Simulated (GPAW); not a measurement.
# H2 in line between two Sb chains: current against bias, fitted and tested on a withheld row

System: H2 in line between two Sb chains, 8 Sb and 2 H in the cell. Cell as run: a = 9.000, b = 9.000, c = 23.343 Å, angles 90.0, 90.0, 90.0°, 10 atoms. From the study “The basis that the transmission of H2 in line between two Sb chains needs”.

Method: GPAW LCAO, PAW setups; Landauer transmission from Green's functions with principal layers (ASE), zero bias; GPAW LCAO, PAW setups; Landauer transmission from Green's functions with principal layers (ASE), zero bias (GPAW 26.7.0). Settings shared by all rows: DZP basis, PBE, grid spacing 0.2 Å, smearing width 0.1 eV, energies (-3, 3, 0.075) eV, broadening 0.0001 eV, 1×1×3 SCF mesh, 20 k-points along the leads, period 5.5 Å, temperature 500 K. The geometry was built from estimated bond lengths and not relaxed, so the numbers describe this model structure. Spin-orbit coupling is left out, which matters for the heavy atoms here. The currents use the zero-bias T(E) throughout, which holds only while the bias is small against the distance to the nearest feature.

Current through one cell, from the zero-bias transmission. not self-consistent under bias; the bias window is split evenly.

Results; the value marked ? is withheld:

| bias (V) | current (μA) |
| --- | --- |
| 0.1 | 12.1 |
| 0.2 | 24.3 |
| 0.5 | ? |
| 1 | 117.6 |
| 1.5 | 170.6 |
| 2 | 219.7 |

**Question.** What current should the row at bias = 0.5 V hold? Fit a suitable law to the other rows.

**Law.** With a transmission fixed at zero bias and a window split evenly, the current is odd in the bias: the first term is the conductance and the next ones follow the change of the transmission across the window. In symbols, I = c1 V + c3 V³ + c5 V⁵, with current in μA.

**Fit.** Least squares on 5 rows gives c1 = 121.398, c3 = -4.0801 and c5 = 0.29831.

| bias (V) | computed | fit | computed − fit |
| --- | --- | --- | --- |
| 0.1 | 12.1 | 12.14 | -0.04 |
| 0.2 | 24.3 | 24.25 | 0.05 |
| 1 | 117.6 | 117.62 | -0.02 |
| 1.5 | 170.6 | 170.59 | 0.01 |
| 2 | 219.7 | 219.70 | 0.00 |

In this fit the linear term is a conductance of 1.57 G₀ (G₀ = 77.48 μS).

**Prediction.** At bias = 0.5 V the law predicts 60.20 μA. The computed value is 60.2 μA, within one unit of its last digit of the prediction. The row lies between fitted rows, so this is an interpolation. The miss is of the size of the rounding of the printed values.

Measured cost: 42 s on 1 thread of Arm Neoverse N1, shared host (GPAW, transmission, PBE, LCAO, Sb4H, 10 atoms, k-mesh 1×1×3, basis dzp, transverse mesh 1×1).

[Hosts, paths, dates, database ids (printed as entryN), source tags and the programs' standing remarks are cut or masked in the printed files.]
